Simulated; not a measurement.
# TiS2 (1T sheet): Hubbard U and Hund's J by constrained RPA

Wanted: the parameters of a Hubbard-Kanamori model for TiS2 (1T sheet).

Calculated with an electronic-structure code; non-magnetic PBE, then constrained RPA, plane waves, PAW.

Report form: the programs' logs are mostly left out.

## 1. The structure

The cell holds 3 atoms: 1 Ti and 2 S. Cell: a = 3.417 Å, b = 3.417 Å, c = 29.382 Å, α = 90.0°, β = 90.0°, γ = 120.0°. Vacuum lies along c.

The structure was relaxed with PBE. The structure was generated from a model, not taken from a measurement. The runs that relaxed it are not among those shown. The program's search for lower electronic states was switched off, so nothing shows that the state found is the lowest. The default PAW set here is soft_2. Its files were made with PBE. The Coulomb interaction is cut off across the vacuum.

## 2. PBE bands and orbital weights

This step: DFT, PBE, plane waves, PAW.

input.yaml

```yaml
crystal:
  lattice:
    - [0.0, 2.41619628, 2.41619628]
    - [2.41619628, -2.41619628, 0.0]
    - [16.96351674, 16.96351674, -16.96351674]
  atoms:
    - { symbol: Ti, position: [0.0, 0.0, 0.3197713847] }
    - { symbol: S, position: [0.3333333333, 0.6666666667, 0.3680292117] }
    - { symbol: S, position: [0.6666666667, 0.3333333333, 0.2715135577] }
  periodic: [true, true, false]
kpoints:
  mp_grid: { grid: [9, 9, 1] }
  band_path:
    path:
      - [0.0, 0.0, 0.0]
      - [0.5, 0.0, 0.0]
      - [0.33333333, 0.33333333, 0.0]
      - [0.0, 0.0, 0.0]
    npoints: 10
hamiltonian:
  xc: pbe
scf:
  occupations: { method: gaussian, width: 0.08 }
  n_extra_bands: 19
  max_iter: 150
  lower_state_search: "off"
output:
  eigenvalues: true
  forces: true
  stress: true
  fatbands: true
  write_density: true
  write_potential: true
  elf: true
  volumetric_format: npy
```

Run with:

```bash
$ dft run input.yaml --threads 8 --pin off --max-ram 14745MiB --backend cpu --events-out ev --progress --plain --runs-dir out
```

Run time: 2.1 s. Hardware: 8 threads of Intel Xeon Platinum 8559C (Emerald Rapids), shared host; peak memory 0.86 GiB; 14 s of CPU time.

Numbers from this step:

| Item | Value |
| --- | --- |
| filled bands | 12 |
| gap | 0.07014 eV |
| valence top at | Γ |
| conduction bottom at | M |
| least direct gap | 0.4319 eV |

The gap is indirect, with the least direct gap 0.36 eV higher.

The electronic bands at the labelled points (eV, zero at the Fermi level):

| point | band 9 | band 10 | band 11 | band 12 | band 13 | band 14 | band 15 | band 16 |
| --- | --- | --- | --- | --- | --- | --- | --- | --- |
| Γ | -2.80 | -1.42 | -0.02 | -0.02 | 0.41 | 0.41 | 1.06 | 3.58 |
| halfway | -2.90 | -2.65 | -1.24 | -1.06 | 0.35 | 1.43 | 1.67 | 2.87 |
| M | -2.85 | -2.75 | -1.94 | -1.43 | 0.05 | 1.43 | 1.81 | 3.55 |
| halfway | -2.96 | -2.82 | -2.37 | -2.03 | 0.70 | 1.51 | 1.68 | 3.05 |
| K | -4.04 | -2.65 | -2.41 | -2.41 | 1.08 | 1.57 | 1.57 | 3.17 |
| halfway | -3.23 | -2.52 | -2.05 | -1.09 | 0.75 | 1.26 | 1.77 | 2.79 |
| Γ | -2.80 | -1.42 | -0.02 | -0.02 | 0.41 | 0.41 | 1.06 | 3.58 |

Of the projections kept (Ti 3d, S 3p), the largest for each band there; the rest of the weight can lie on other orbitals:

| point | band 9 | band 10 | band 11 | band 12 | band 13 | band 14 | band 15 | band 16 |
| --- | --- | --- | --- | --- | --- | --- | --- | --- |
| Γ | Ti 3d 0.52 | S 3p 0.99 | S 3p 0.99 | S 3p 0.99 | Ti 3d 0.98 | Ti 3d 0.98 | Ti 3d 0.74 | S 3p 0.52 |
| M | S 3p 0.60 | S 3p 0.55 | S 3p 0.97 | S 3p 0.97 | Ti 3d 0.80 | Ti 3d 1.00 | Ti 3d 0.88 | Ti 3d 0.54 |
| K | S 3p 0.74 | S 3p 0.97 | S 3p 0.70 | S 3p 0.70 | Ti 3d 0.92 | Ti 3d 0.79 | Ti 3d 0.79 | Ti 3d 0.58 |
| Γ | Ti 3d 0.52 | S 3p 0.99 | S 3p 0.99 | S 3p 0.99 | Ti 3d 0.98 | Ti 3d 0.98 | Ti 3d 0.74 | S 3p 0.52 |

Electrostatic potential energy in the ca plane at fractional y = 0.000, with atoms of Ti within 0.2 Å of it. With pseudopotentials it is smooth inside the atoms' cores, unlike the true potential.

Values in eV, 5 rows by 16 columns, each cell a mean:
```
  0   0   0   0   0   0  -1  -6 -31 -26  -4   0   0   0   0   0
  0   0   0   0   0   0  -2  -6 -11 -10  -5  -1   0   0   0   0
  0   0   0   0   0   0  -2  -8  -5  -6  -8  -1   0   0   0   0
  0   0   0   0   0   0  -1  -5 -17 -14  -4  -1   0   0   0   0
  0   0   0   0   0   0  -1  -6 -33 -29  -4   0   0   0   0   0
```
Columns run along c (16.0 Å, from fractional 0.02 to 0.57 of the cell; values clipped at the 3rd and 97th percentile), rows up along a (3.4 Å). Atoms in or near the plane, at fractional coordinates: Ti at (0.32, 0.00).

ELF in the ca plane at fractional y = 0.000, with atoms of Ti within 0.2 Å of it. It is the smooth field of the valence electrons, not physical close to the nuclei.

Values, 5 rows by 16 columns, each cell a mean:
```
0.00 0.00 0.00 0.00 0.00 0.01 0.08 0.18 0.42 0.36 0.19 0.05 0.00 0.00 0.00 0.00
0.00 0.00 0.00 0.00 0.00 0.06 0.43 0.67 0.27 0.36 0.68 0.34 0.03 0.00 0.00 0.00
0.00 0.00 0.00 0.00 0.00 0.12 0.61 0.78 0.42 0.54 0.78 0.51 0.07 0.00 0.00 0.00
0.00 0.00 0.00 0.00 0.00 0.04 0.31 0.55 0.27 0.31 0.56 0.24 0.02 0.00 0.00 0.00
0.00 0.00 0.00 0.00 0.00 0.00 0.04 0.11 0.40 0.36 0.11 0.03 0.00 0.00 0.00 0.00
```
Columns run along c (16.0 Å, from fractional 0.02 to 0.57 of the cell), rows up along a (3.4 Å). Atoms in or near the plane, at fractional coordinates: Ti at (0.32, 0.00).

## 3. Constrained RPA: Ti t2g + anion p, bands v6 to c3, 6×6×1 mesh, medium accuracy

Constrained RPA screens the interaction with every transition except those inside the target bands, which a later many-body model would treat itself.

This step: constrained RPA on PBE, plane waves, PAW.

input.yaml, the sections that differ from step 2:

```yaml
kpoints:
  mp_grid: { grid: [9, 9, 1] }
output:
  crpa:
    kmesh: [6, 6, 1]
    target_bands: [v6, c3]
    projections:
      - { species: Ti, l: d, shell: 3, orbitals: [dxz, dyz, dxy] }
      - { species: S, l: p, shell: 3 }
  local_orbitals:
    kmesh: [12, 12, 1]
    orbitals:
      - { species: Ti, l: d, shell: 3, orbitals: [dxz, dyz, dxy] }
      - { species: S, l: p, shell: 3 }
    window: { bands: [v6, c3] }
    seedname: lo
# crystal, hamiltonian, scf: as in step 2
```

Wall time 69 s (8 threads); peak memory 2.7 GiB; 8.4 min of CPU time.

Numbers from this step:

```yaml
u: 5.430 eV
u_prime_inter_orbital: 4.488 eV
j: 0.4643 eV
bare_v: 16.16 eV
bare_j: 0.5848 eV
stated_bound_on_u: 0.01534 eV
u_over_bare_v: 0.3361
electrons_in_the_window: 12
head_of_the_constrained_inverse_dielectric_matrix: 0.7016
least_eigenvalue_of_the_projection_s_overlap: 0.4412
target_functions: 9
bands_in_the_sums: 30
r_m_s_miss_of_the_model_bands: 3.80e-4 eV
width_of_the_target_bands: 7.027 eV
weight_of_the_projected_orbitals_in_the_window: 0.9558
```

On the Ti t2g shell, screening brings the on-site interaction from 16.2 eV down to U = 5.43 eV.

Kanamori averages over each shell's functions. Crpa shells, by row:

| site | element | shell | orbitals | U (eV) | U' (eV) | J (eV) | bare V (eV) | bare V' (eV) | bare J (eV) | bound on U (eV) |
| --- | --- | --- | --- | --- | --- | --- | --- | --- | --- | --- |
| 1 | Ti | 3D | 3 | 5.43 | 4.488 | 0.4643 | 16.16 | 14.96 | 0.5848 | 0.01534 |
| 2 | S | 3P | 3 | 4.897 | 3.974 | 0.3747 | 11.75 | 10.23 | 0.591 | 0.009295 |
| 3 | S | 3P | 3 | 4.897 | 3.974 | 0.3747 | 11.75 | 10.23 | 0.591 | 0.009295 |

Projected local orbitals of the target window. The electronic bands at the labelled points (eV, zero at the Fermi level; v1 is the highest filled band, c1 the lowest empty one):

| point | v4 | v3 | v2 | v1 | c1 | c2 | c3 |
| --- | --- | --- | --- | --- | --- | --- | --- |
| Γ | -2.80 | -1.42 | -0.02 | -0.02 | 0.41 | 0.41 | 1.06 |
| halfway | -2.90 | -2.65 | -1.24 | -1.06 | 0.35 | 1.43 | 1.67 |
| M | -2.85 | -2.75 | -1.94 | -1.43 | 0.05 | 1.43 | 1.81 |
| halfway | -2.96 | -2.82 | -2.37 | -2.03 | 0.70 | 1.51 | 1.68 |
| K | -4.04 | -2.65 | -2.41 | -2.41 | 1.08 | 1.57 | 1.57 |
| halfway | -3.23 | -2.52 | -2.05 | -1.09 | 0.75 | 1.26 | 1.77 |
| Γ | -2.80 | -1.42 | -0.02 | -0.02 | 0.41 | 0.41 | 1.06 |

The same for Kohn-Sham, solved directly:

| point | v4 | v3 | v2 | v1 | c1 | c2 | c3 |
| --- | --- | --- | --- | --- | --- | --- | --- |
| Γ | -2.80 | -1.42 | -0.02 | -0.02 | 0.41 | 0.41 | 1.06 |
| M | -2.85 | -2.75 | -1.94 | -1.43 | 0.05 | 1.43 | 1.81 |
| K | -4.04 | -2.65 | -2.41 | -2.41 | 1.08 | 1.57 | 1.57 |
| Γ | -2.80 | -1.42 | -0.02 | -0.02 | 0.41 | 0.41 | 1.06 |

Onsite levels, by row:

| orbital | level less Fermi level (eV) |
| --- | --- |
| Ti1 dxz | 0.4042 |
| Ti1 dyz | 0.4042 |
| Ti1 dxy | 0.4042 |
| S2 pz | -2.468 |
| S2 px | -2.468 |
| S2 py | -2.468 |
| S3 pz | -2.468 |
| S3 px | -2.468 |
| S3 py | -2.468 |

Largest distinct elements between sites. Hoppings, by row:

| from | to | cell | distance (Å) | t (eV) |
| --- | --- | --- | --- | --- |
| Ti1 dxz | S3 px | 0 0 0 | 2.429 | -0.8354 |
| S3 py | S2 py | 1 -1 0 | 4.859 | 0.6085 |
| Ti1 dxy | Ti1 dxy | 0 -1 0 | 3.417 | -0.4071 |
| S3 px | S2 px | 0 0 0 | 3.455 | 0.3089 |
| S3 px | S3 py | 0 -1 0 | 3.417 | -0.2595 |
| S3 px | S3 px | 0 1 0 | 3.417 | 0.2534 |
| S3 py | S3 pz | 1 0 0 | 3.417 | 0.1329 |
| Ti1 dxz | Ti1 dxz | 1 0 0 | 3.417 | 0.1145 |
| Ti1 dxz | S2 py | 1 0 0 | 4.193 | 0.098 |
| Ti1 dyz | Ti1 dxz | 0 -1 0 | 3.417 | -0.0934 |
| Ti1 dyz | S2 py | 1 -1 0 | 5.409 | -0.0933 |
| S3 pz | S3 pz | 0 -1 0 | 3.417 | -0.0829 |

## 4. Constrained RPA: Ti d + anion p, bands v6 to c5, 6×6×1 mesh, medium accuracy

input.yaml, the sections that differ from step 3:

```yaml
output:
  crpa:
    kmesh: [6, 6, 1]
    target_bands: [v6, c5]
    projections: [{ species: Ti, l: d, shell: 3 }, { species: S, l: p, shell: 3 }]
  local_orbitals:
    kmesh: [12, 12, 1]
    orbitals: [{ species: Ti, l: d, shell: 3 }, { species: S, l: p, shell: 3 }]
    window: { bands: [v6, c5] }
    seedname: lo
# crystal, kpoints, hamiltonian, scf: as in step 3
```

Run time: 92 s. Hardware: 8 threads; peak memory 2.9 GiB.

Numbers from this step:

```yaml
u: 9.872 eV
u_prime_inter_orbital: 8.898 eV
j: 0.4722 eV
bare_v: 17.04 eV
bare_j: 0.5819 eV
stated_bound_on_u: 0.03631 eV
u_over_bare_v: 0.5795
electrons_in_the_window: 12
head_of_the_constrained_inverse_dielectric_matrix: 0.8541
least_eigenvalue_of_the_projection_s_overlap: 0.7351
target_functions: 11
bands_in_the_sums: 34
r_m_s_miss_of_the_model_bands: 2.16e-4 eV
width_of_the_target_bands: 9.158 eV
weight_of_the_projected_orbitals_in_the_window: 0.9498
```

On the Ti d shell, screening brings the on-site interaction from 17.0 eV down to U = 9.87 eV.

Kanamori averages over each shell's functions. Crpa shells, by row:

| site | element | shell | orbitals | U (eV) | U' (eV) | J (eV) | bare V (eV) | bare V' (eV) | bare J (eV) | bound on U (eV) |
| --- | --- | --- | --- | --- | --- | --- | --- | --- | --- | --- |
| 1 | Ti | 3D | 5 | 9.872 | 8.898 | 0.4722 | 17.04 | 15.84 | 0.5819 | 0.03631 |
| 2 | S | 3P | 3 | 7.242 | 6.311 | 0.467 | 12.44 | 11.07 | 0.6845 | 0.01682 |
| 3 | S | 3P | 3 | 7.242 | 6.311 | 0.467 | 12.44 | 11.07 | 0.6845 | 0.01682 |

Projected local orbitals of the target window. Electronic bands along the path, in eV, zero at the Fermi level; v1 is the highest filled band, c1 the lowest empty one:

| point | v4 | v3 | v2 | v1 | c1 | c2 | c3 | c4 |
| --- | --- | --- | --- | --- | --- | --- | --- | --- |
| Γ | -2.80 | -1.42 | -0.02 | -0.02 | 0.41 | 0.41 | 1.06 | 3.58 |
| halfway | -2.90 | -2.65 | -1.24 | -1.06 | 0.35 | 1.43 | 1.67 | 2.87 |
| M | -2.85 | -2.75 | -1.94 | -1.43 | 0.05 | 1.43 | 1.81 | 3.55 |
| halfway | -2.96 | -2.82 | -2.37 | -2.03 | 0.70 | 1.51 | 1.68 | 3.05 |
| K | -4.04 | -2.65 | -2.41 | -2.41 | 1.08 | 1.57 | 1.57 | 3.17 |
| halfway | -3.23 | -2.52 | -2.05 | -1.09 | 0.75 | 1.26 | 1.77 | 2.79 |
| Γ | -2.80 | -1.42 | -0.02 | -0.02 | 0.41 | 0.41 | 1.06 | 3.58 |

The same for Kohn-Sham, solved directly:

| point | v4 | v3 | v2 | v1 | c1 | c2 | c3 | c4 |
| --- | --- | --- | --- | --- | --- | --- | --- | --- |
| Γ | -2.80 | -1.42 | -0.02 | -0.02 | 0.41 | 0.41 | 1.06 | 3.58 |
| M | -2.85 | -2.75 | -1.94 | -1.43 | 0.05 | 1.43 | 1.81 | 3.55 |
| K | -4.04 | -2.65 | -2.41 | -2.41 | 1.08 | 1.57 | 1.57 | 3.17 |
| Γ | -2.80 | -1.42 | -0.02 | -0.02 | 0.41 | 0.41 | 1.06 | 3.58 |

Onsite levels, by row:

| orbital | level less Fermi level (eV) |
| --- | --- |
| Ti1 dz2 | 1.057 |
| Ti1 dxz | 0.4004 |
| Ti1 dyz | 0.4004 |
| Ti1 dx2-y2 | 1.057 |
| Ti1 dxy | 0.4004 |
| S2 pz | -1.722 |
| S2 px | -1.722 |
| S2 py | -1.722 |
| S3 pz | -1.722 |
| S3 px | -1.722 |
| S3 py | -1.722 |

Largest distinct elements between sites. Hoppings, by row:

| from | to | cell | distance (Å) | t (eV) |
| --- | --- | --- | --- | --- |
| S2 pz | Ti1 dz2 | 1 1 0 | 2.429 | -1.65 |
| S3 py | Ti1 dx2-y2 | 1 0 0 | 2.429 | 1.429 |
| S2 py | Ti1 dyz | 1 1 0 | 2.429 | 0.8768 |
| Ti1 dz2 | S3 py | -1 0 0 | 2.429 | 0.8251 |
| S3 py | S3 px | 0 -1 0 | 3.417 | -0.5014 |
| S2 px | S3 py | -1 0 0 | 3.455 | 0.4469 |
| Ti1 dxy | Ti1 dxy | 0 1 0 | 3.417 | -0.4078 |
| S2 px | S2 py | 0 1 0 | 3.417 | -0.3178 |
| S2 px | S3 px | 0 0 0 | 3.455 | 0.2889 |
| S2 px | S2 px | 0 -1 0 | 3.417 | 0.2835 |
| Ti1 dx2-y2 | Ti1 dx2-y2 | 0 -1 0 | 3.417 | -0.2823 |
| Ti1 dz2 | Ti1 dz2 | -1 -1 0 | 3.417 | -0.2007 |

## 5. The windows together

Times are wall times on 8 threads of Intel Xeon Platinum 8559C (Emerald Rapids), shared host, good to a factor of about two.

| target | bands | functions | width (eV) | bare V (eV) | U (eV) | U′ (eV) | J (eV) | U/V | time |
| --- | --- | --- | --- | --- | --- | --- | --- | --- | --- |
| Ti t2g + anion p | v6–c3 | 9 | 7.03 | 16.16 | 5.43 | 4.49 | 0.46 | 0.34 | 69 s |
| Ti d + anion p | v6–c5 | 11 | 9.16 | 17.04 | 9.87 | 8.90 | 0.47 | 0.58 | 92 s |

## 6. What came out

```
Ti t2g + anion p : U 5.43 eV, U′ 4.49 eV, J 0.46 eV, bare V 16.2 eV
Ti d + anion p   : U 9.87 eV, U′ 8.90 eV, J 0.47 eV, bare V 17.0 eV
method           : constrained RPA on non-magnetic PBE, 6×6×1 mesh, static; search for lower states off
```

For Ti t2g + anion p, screening cuts the on-site interaction from 16.16 eV to 5.43 eV (34 %), while J goes only from 0.58 eV to 0.46 eV: the monopole is screened far more than the multipoles. U − 2J differs from U′ by +0.01 eV, so the Kanamori relation holds well. With the window Ti d + anion p U becomes 9.87 eV and the bare V 17.04 eV, so U/V goes from 0.34 to 0.58. The parent state is non-magnetic and the interaction static (zero frequency); U depends on the window and the orbitals, so it belongs to this model alone. A window that holds the anion p bands defines a model with explicit ligands; its U belongs to that model and is not the U of DFT+U.

[Paths, hosts, dates, memory and timing lines, banners, echoed tables and standing remarks are left out of the program output.]

[Logs are printed without paths, hosts, clocks, repeated set-up lines and the standing remarks that a program may print on its own settings, such as how far it seeks lower states.]

[Runs of the session that timed out or met a known fault of the program may be left out.]

[Hosts, paths, dates, database ids (printed as entryN), source tags and the programs' standing remarks are cut or masked in the printed files.]
